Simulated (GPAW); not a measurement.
# CO in line between two W chains: current against bias, fitted and tested on a withheld row

System: CO in line between two W chains, 16 W, 1 C and 1 O in the cell. Cell as run: a = 9.000, b = 9.000, c = 38.296 Å, angles 90.0, 90.0, 90.0°, 18 atoms. From the study “Geometry or basis: what sets the conductance of CO in line between two W chains”.

Method: GPAW LCAO, PAW setups; relaxation of the junction within the symmetry of its start, lead ends held; GPAW LCAO, PAW setups; Landauer transmission from Green's functions with principal layers (ASE), zero bias (GPAW 26.7.0). Settings shared by all rows: DZP basis, PBE, grid spacing 0.18 Å, smearing width 0.1 eV, energies (-2, 2, 0.025) eV, broadening 0.0001 eV, 1×1×2 SCF mesh, 10 k-points along the leads, period 11.25 Å, temperature 300 K. The leads kept an estimated spacing and the cell its length, so the junction may be under some tension or compression. The geometry comes from the orbital basis, which tends to overbind, and kept the symmetry of the start, so a structure of lower symmetry may lie lower. The run had no spin polarisation, so a magnetic state, which chains and small molecules with open shells often have, wasn't tested. Spin-orbit coupling is left out, which matters for the heavy atoms here. The currents use the zero-bias T(E) throughout, which holds only while the bias is small against the distance to the nearest feature.

Current through one cell, from the zero-bias transmission. not self-consistent under bias; the bias window is split evenly.

Computed values, one withheld:

| bias (V) | current (μA) |
| --- | --- |
| 0.1 | 10.7 |
| 0.2 | 21.4 |
| 0.5 | ? |
| 1 | 103.5 |
| 1.5 | 148.9 |
| 2 | 189.0 |

Q: Choose a law, fit it, and give the withheld current (bias = 0.5 V).

**Law.** With a transmission fixed at zero bias and a window split evenly, the current is odd in the bias: the first term is the conductance and the next ones follow the change of the transmission across the window. In symbols, I = c1 V + c3 V³ + c5 V⁵, with current in μA.

**Fit.** Least squares on 5 rows gives c1 = 107.319, c3 = -4.0524 and c5 = 0.21184.

| bias (V) | computed | fit | computed − fit |
| --- | --- | --- | --- |
| 0.1 | 10.7 | 10.73 | -0.03 |
| 0.2 | 21.4 | 21.43 | -0.03 |
| 1 | 103.5 | 103.48 | 0.02 |
| 1.5 | 148.9 | 148.91 | -0.01 |
| 2 | 189.0 | 189.00 | 0.00 |

In this fit the linear term is a conductance of 1.39 G₀ (G₀ = 77.48 μS).

**Prediction.** At bias = 0.5 V the law predicts 53.16 μA. The computed value is 53.2 μA, within one unit of its last digit of the prediction. The row lies between fitted rows, so this is an interpolation. The miss is of the size of the rounding of the printed values.

Cost of the run (GPAW, transmission, PBE, LCAO, W16CO, 18 atoms, k-mesh 1×1×2, basis dzp, transverse mesh 1×1): 6.5 min of wall time on 1 thread of Arm Neoverse V1, shared host.

[Hosts, paths, dates, database ids (printed as entryN), source tags and the programs' standing remarks are cut or masked in the printed files.]
